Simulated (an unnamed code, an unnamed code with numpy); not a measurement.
# Carriers in SiC (4H polytype, cell built by hand), part 3 of 4

Aim: where do the bands of SiC (4H polytype, cell built by hand) have their extrema, how heavy are electrons and holes, and what Seebeck coefficient follows?

unnamed code; DFT r2SCAN, scalar-relativistic, plane waves, PAW; PAW set soft_1.

So far, gap on the ground-state mesh (eV): step 2 (a first look on a coarse mesh) 2.59; step 3 (relaxing cell and atoms, k-mesh 9×9×2, smearing width 0.02 eV) 2.71. The relaxed cell has a = 3.078, c = 10.077 Å (conventional setting).

## (6) Curvature at the band edges

The curvature is taken from levels at small steps around each extremum, in 13 directions and at two step lengths.

Input file input.yaml:

```yaml
crystal:
  lattice:
    - [3.0777765759, 0.0, 0.0]
    - [-1.5388882879, 2.6654327019, 0.0]
    - [0.0, 0.0, 10.0773793521]
  atoms:
    - { symbol: Si, position: [0.6666666667, 0.3333333333, -9.17556e-05] }
    - { symbol: Si, position: [0.0, 0.0, 0.2498604841] }
    - { symbol: Si, position: [0.3333333333, 0.6666666667, 0.4999082444] }
    - { symbol: Si, position: [0.0, 0.0, 0.7498604841] }
    - { symbol: C, position: [0.6666666667, 0.3333333333, 0.1879485575] }
    - { symbol: C, position: [0.0, 0.0, 0.4372827141] }
    - { symbol: C, position: [0.3333333333, 0.6666666667, 0.6879485575] }
    - { symbol: C, position: [0.0, 0.0, 0.9372827141] }
kpoints:
  mp_grid: { grid: [9, 9, 2] }
hamiltonian:
  xc: r2scan
  pseudopotentials: { kind: paw, paw: { folder: soft_1 } }
scf:
  occupations: { method: gaussian, width: 0.01 }
  n_extra_bands: 14
output:
  eigenvalues: true
  eigenstates:
    kpoints:
      - [0.0, -0.5, 0.0]
      - [0.003918747, -0.501959373, 0.0]
      - [0.0, -0.496606266, 0.0]
      - [0.0, -0.5, 0.012830918]
      - [0.002770972, -0.498985754, 0.0]
      - [0.002770972, -0.503785219, 0.0]
      - [0.002770972, -0.501385486, 0.009072829]
      - [0.002770972, -0.501385486, -0.009072829]
      [... 98 more points cut here ...]
checkpoint:
  read: start.run
  write: ck
  compress: false
  write_wavefunctions: false
  write_every: 100000
```

Command:

```console
$ dft run input.yaml --threads 4 --pin off --max-ram 10240MiB --backend cpu --events-out ev --progress --plain --runs-dir out
```

Numbers of over 12 decimals in the logs are rounded to 6 here.

The log of the run:

```text
[...]
Crystal: 8 atoms, lattice volume = 82.671 Å³
Basis set: ecut = 500 eV, 2137 PW (Γ), exchange–correlation on 96×96×300 points (64 copies of the dense FFT grid, shifted against one another)
Bands: 30, of which v1, the nominal top of the filled ones, is band 16 counted from 1 (15 counted from 0)
Symmetry: 12 space group operations
[...]
k-points: 24 of 162
[...]
SCF iter   2: F=-3565.320018 eV  HF=-3565.320018 eV  |F-HF|=1.00e-11  |Δ(HF+E_count)|=   4.49e-8  Δρ=2.15e-7  dr2=3.14e-11  dr2_τ=6.12e-12  ethr=1.00e-12  ⟨swp⟩=6.9  Hψ=2814  notcnv=0
SCF 1 converged in 2 iterations: F = -3565.320018 eV  dr2 = 3.14e-11
[...]
SCF converged after 2 iterations
Free energy (F): -3565.320018 eV
[...]
Internal energy: -3565.320018 eV  (E = F + TS)
E sigma→0 (E₀):  -3565.320018 eV
Fermi energy:    10.807080 eV
[...]
--- Band table (eV; the first three rows and the last of 24) ---
  k-point 0: bands = [... 12 lower, 8.8366, 9.3982, 9.4499, 9.4499, 15.0934, 15.6852, 16.2937, 16.3387, ... 10 higher]
  k-point 1: bands = [... 12 lower, 9.2334, 9.2334, 9.2334, 9.2334, 15.3074, 15.3074, 16.7886, 16.7886, ... 10 higher]
  k-point 2: bands = [... 12 lower, 8.5317, 8.6464, 9.2472, 9.3451, 15.3522, 16.0154, 16.0649, 16.6477, ... 10 higher]
  k-point 23: bands = [... 12 lower, 6.5902, 6.5902, 6.8916, 6.8916, 13.1160, 13.1160, 16.7030, 16.7030, ... 10 higher]
```

The job ended after 21 s (4 threads of Intel Xeon at 2.50GHz (Skylake/Cascade Lake), shared host; peak memory 0.57 GiB; 68 s of CPU time).

Numbers from this step:

```yaml
gap: 2.595 eV
least_direct_gap_at_the_extrema: 3.776 eV
```

Principal masses from central differences at 0.008 and 0.03 1/Å; none where several bands meet, where no mass tensor could be fitted or where the gap at the point is too small for a parabola. Band extrema:

```
      band  point  k1    k2  k3  valleys in the zone  degeneracy  E - E_VBM (eV)  direct gap there (eV)  m1 (m_e)  m2 (m_e)  m3 (m_e)  DOS mass of one valley (m_e)  conductivity mass (m_e)  non-parabolicity (1/eV)
conduction      M   0  -0.5   0                    3           1           2.595                  3.776     0.277     0.308     0.537                         0.358                    0.344                        -
   valence      Γ   0     0   0                    1           2               0                  5.643         -         -         -                             -                        -                        -
```

Cartesian directions of the cell. Directional masses, by row:

```
      band  point  branch from the edge  offset from the edge (eV)  m along 100 (m_e)  m along 010 (m_e)  m along 001 (m_e)  m along 110 (m_e)  m along 101 (m_e)  m along 011 (m_e)  m along 111 (m_e)
conduction      M                     1                          0              0.277              0.536              0.308              0.365              0.291              0.391              0.344
   valence      Γ                     1                          0               3.19               3.32               1.55               3.25                2.1               2.11               2.39
   valence      Γ                     2                          0              0.297              0.297               1.55              0.297                0.5                0.5              0.408
   valence      Γ                     3                     0.0518                1.4                1.4              0.195                1.4              0.343              0.343               0.46
```

Band alignment, in eV, zero at the valence-band maximum:

```
              energy (eV)
conduction M         2.60
   valence Γ         0.00
   valence Γ         0.00
   valence Γ        -0.05
```

The refined gap is 2.595 eV, 119 meV under the value on the ground-state mesh, which misses an extremum.

## (7) Transport from the interpolated bands

The bands are interpolated by star functions and summed on a fine mesh. With rigid bands and one relaxation time τ, the Seebeck coefficient is free of τ and the conductivities scale with it.

This step: DFT r2SCAN, scalar-relativistic, plane waves, PAW; PAW set soft_1 (unnamed code with numpy post-processing).

This step gave:

| Quantity | Value |
| --- | --- |
| hole density-of-states mass at 300 K | 2.38 m_e, all valleys |
| electron density-of-states mass at 300 K | 0.749 m_e, all valleys; rough where light |
| gap used | 2.595 eV |

Rigid bands, constant relaxation time; rows that the mesh does not resolve are left out; y agrees with x. Transport, by row, the first 40 of 48 rows:

```
T (K)  doping (cm^-3, + holes)  mu - E_VBM (eV)  S x (uV/K)  S z (uV/K)  sigma/tau x (1/(Ω m s))  sigma/tau z (1/(Ω m s))  kappa_e/tau x (W/(m K s))  kappa_e/tau z (W/(m K s))  S² sigma/tau x (W/(m K² s))  S² sigma/tau z (W/(m K² s))  R_H, B along z (cm³/C)  Lorenz number (1e-8 V²/K²)  conductivity mass (m_e)  minority/majority carriers  mean S with tau ~ 1/DOS (uV/K)
  300                 -1.00e21            2.923       -47.8       -29.3                  7.50e19                  4.52e19                    5.40e14                    3.09e14                      1.71e11                      3.88e10                -0.00485                        2.37                    0.433                    7.30e-51                             -18
  300                 -3.00e20            2.779       -80.7       -59.4                  2.16e19                  1.89e19                    1.63e14                    1.33e14                      1.41e11                      6.65e10                 -0.0174                        2.47                    0.409                    6.50e-48                           -19.8
  300                 -1.00e20            2.689      -110.6       -97.8                  7.20e18                  7.56e18                    5.24e13                    4.91e13                      8.80e10                      7.23e10                 -0.0547                        2.34                    0.385                    6.20e-46                           -57.8
  300                 -3.00e19            2.627      -182.2      -173.5                  2.22e18                  2.46e18                    1.43e13                    1.43e13                      7.35e10                      7.39e10                  -0.183                        2.08                    0.368                    2.30e-44                          -130.9
  300                 -1.00e19            2.588      -266.3      -258.6                  7.47e17                  8.40e17                    4.58e12                    4.67e12                      5.29e10                      5.62e10                  -0.549                        1.98                    0.362                    3.10e-43                          -212.9
  300                 -3.00e18            2.553      -366.1      -358.7                  2.25e17                  2.55e17                    1.35e12                    1.39e12                      3.02e10                      3.28e10                   -1.83                        1.93                     0.36                    3.90e-42                          -311.5
  300                 -1.00e18            2.524      -459.7      -452.4                  7.51e16                  8.51e16                    4.48e11                    4.61e11                      1.59e10                      1.74e10                   -5.49                        1.92                    0.359                    3.70e-41                          -404.6
  300                 -1.00e17            2.464      -657.6      -650.3                  7.51e15                  8.52e15                    4.47e10                    4.60e10                       3.25e9                       3.60e9                   -54.9                        1.92                    0.359                    3.80e-39                          -602.3
  300                  1.00e17           0.1765       803.1       811.6                  2.22e15                  2.05e15                    1.23e10                    1.38e10                       1.43e9                       1.35e9                    75.9                        1.97                      1.3                    3.80e-39                           765.8
  300                  1.00e18           0.1169       604.7       613.3                  2.22e16                  2.05e16                    1.23e11                    1.38e11                       8.13e9                       7.71e9                    7.59                        1.97                      1.3                    3.80e-41                           567.5
  300                  3.00e18           0.0882       510.1       518.9                  6.67e16                  6.15e16                    3.70e11                    4.14e11                      1.74e10                      1.66e10                    2.52                        1.97                      1.3                    4.10e-42                             473
  300                  1.00e19           0.0563       406.6       416.2                  2.23e17                  2.06e17                    1.24e12                    1.39e12                      3.69e10                      3.56e10                   0.753                        1.98                      1.3                    3.60e-43                           370.1
  300                  3.00e19           0.0257       312.8       324.4                  6.76e17                  6.20e17                    3.79e12                    4.19e12                      6.61e10                      6.53e10                   0.247                        1.99                     1.29                    3.70e-44                           277.7
  300                  1.00e20          -0.0133       212.5       229.3                  2.31e18                  2.14e18                    1.34e13                    1.43e13                      1.04e11                      1.12e11                  0.0702                        2.03                     1.25                    2.40e-45                           181.5
  300                  3.00e20          -0.0637       129.2       149.3                  7.24e18                  7.25e18                    4.49e13                    4.66e13                      1.21e11                      1.62e11                   0.021                        2.09                     1.17                    1.20e-46                           103.7
  300                  1.00e21          -0.1613          66        67.2                  2.45e19                  2.96e19                    1.70e14                    1.85e14                      1.07e11                      1.33e11                  0.0058                        2.23                     1.08                    8.00e-49                            42.1
  600                 -1.00e21             2.91       -91.7       -53.2                  7.44e19                  4.19e19                    1.03e15                    4.89e14                      6.26e11                      1.19e11                -0.00483                        2.23                    0.443                    8.70e-26                           -36.1
  600                 -3.00e20            2.756      -147.3      -110.7                  2.19e19                  1.73e19                    3.21e14                    2.08e14                      4.76e11                      2.12e11                  -0.017                        2.32                    0.415                    5.70e-24                           -60.8
  600                 -1.00e20            2.657      -208.1      -175.2                  7.26e18                  6.67e18                    1.10e14                    7.77e13                      3.14e11                      2.05e11                 -0.0528                        2.33                    0.399                    1.20e-22                          -118.1
  600                 -3.00e19            2.576      -294.7      -265.1                  2.19e18                  2.13e18                    3.25e13                    2.38e13                      1.90e11                      1.50e11                  -0.178                        2.28                     0.39                    1.90e-21                          -207.3
  600                 -1.00e19            2.513      -383.9      -355.4                  7.31e17                  7.24e17                    1.08e13                    7.96e12                      1.08e11                      9.15e10                  -0.536                        2.25                    0.387                    1.90e-20                          -297.3
  600                 -3.00e18            2.449      -485.7      -457.6                  2.20e17                  2.19e17                    3.22e12                    2.39e12                      5.18e10                      4.58e10                   -1.79                        2.24                    0.386                    2.20e-19                          -399.4
  600                 -1.00e18            2.392      -579.8      -551.9                  7.32e16                  7.31e16                    1.07e12                    7.97e11                      2.46e10                      2.23e10                   -5.37                        2.23                    0.385                    2.00e-18                          -493.6
  600                 -1.00e17            2.272      -777.9      -750.1                  7.32e15                  7.32e15                    1.07e11                    7.97e10                       4.43e9                       4.12e9                   -53.7                        2.23                    0.385                    2.00e-16                          -691.8
  600                  1.00e17           0.4031       887.3         899                  2.38e15                  2.45e15                    2.68e10                    2.58e10                       1.87e9                       1.98e9                    64.6                        1.84                     1.17                    2.00e-16                           846.6
  600                  1.00e18           0.2839       688.9       700.6                  2.38e16                  2.45e16                    2.69e11                    2.58e11                      1.13e10                      1.20e10                    6.46                        1.84                     1.17                    2.00e-18                           648.2
  600                  3.00e18            0.227       594.3         606                  7.13e16                  7.36e16                    8.06e11                    7.74e11                      2.52e10                      2.70e10                    2.15                        1.84                     1.17                    2.20e-19                           553.6
  600                  1.00e19           0.1642       490.7       502.3                  2.38e17                  2.46e17                    2.69e12                    2.58e12                      5.73e10                      6.20e10                   0.645                        1.84                     1.17                    2.00e-20                           450.1
  600                  3.00e19           0.1058       396.5         408                  7.15e17                  7.41e17                    8.12e12                    7.77e12                      1.12e11                      1.23e11                   0.214                        1.84                     1.17                    2.10e-21                           356.1
  600                  1.00e20           0.0379       294.5       305.1                  2.40e18                  2.52e18                    2.76e13                    2.62e13                      2.08e11                      2.34e11                  0.0632                        1.86                     1.16                    1.70e-22                           254.8
  600                  3.00e20          -0.0346       205.3       212.3                  7.27e18                  7.87e18                    8.65e13                    8.12e13                      3.06e11                      3.55e11                  0.0204                        1.89                     1.13                    1.40e-23                           166.7
  600                  1.00e21          -0.1476         121       113.4                  2.44e19                  2.76e19                    3.12e14                    2.94e14                      3.58e11                      3.56e11                 0.00601                           2                     1.11                    4.70e-25                            84.1
  900                 -1.00e21            2.891      -127.1       -74.7                  7.37e19                  3.78e19                    1.43e15                    5.72e14                      1.19e12                      2.11e11                -0.00482                        2.06                    0.457                    2.90e-17                             -58
  900                 -3.00e20            2.721      -199.6      -149.3                  2.20e19                  1.52e19                    4.54e14                    2.28e14                      8.76e11                      3.40e11                 -0.0167                        2.13                    0.428                    8.50e-16                          -101.9
  900                 -1.00e20            2.606      -276.4      -227.6                  7.31e18                  5.72e18                    1.57e14                    8.49e13                      5.58e11                      2.96e11                 -0.0511                        2.18                    0.416                    1.10e-14                          -171.4
  900                 -3.00e19              2.5      -371.6        -324                  2.19e18                  1.80e18                    4.76e13                    2.64e13                      3.03e11                      1.89e11                  -0.172                        2.19                     0.41                    1.50e-13                          -265.5
  900                 -1.00e19            2.411      -463.6      -416.4                  7.31e17                  6.09e17                    1.59e13                    8.91e12                      1.57e11                      1.06e11                  -0.517                        2.19                    0.408                    1.40e-12                          -357.3
  900                 -3.00e18            2.316      -566.3      -519.3                  2.19e17                  1.84e17                    4.79e12                    2.68e12                      7.03e10                      4.95e10                   -1.73                        2.19                    0.408                    1.60e-11                            -460
  900                 -1.00e18             2.23      -660.7      -613.8                  7.31e16                  6.13e16                    1.60e12                    8.95e11                      3.19e10                      2.31e10                   -5.18                        2.19                    0.407                    1.40e-10                          -554.4
  900                 -1.00e17            2.052        -859      -812.1                  7.31e15                  6.13e15                    1.60e11                    8.95e10                       5.39e9                       4.04e9                   -51.8                        2.19                    0.407                     1.40e-8                          -752.7
```

(Part 3 of 4 ends here.)

[Launcher and loader lines and one remark on files are left out of these logs.]

[Logs are printed without paths, hosts, clocks, repeated set-up lines and the standing remarks that a program may print on its own settings, such as how far it seeks lower states.]

[Hosts, paths, dates, database ids (printed as entryN), source tags and the programs' standing remarks are cut or masked in the printed files.]
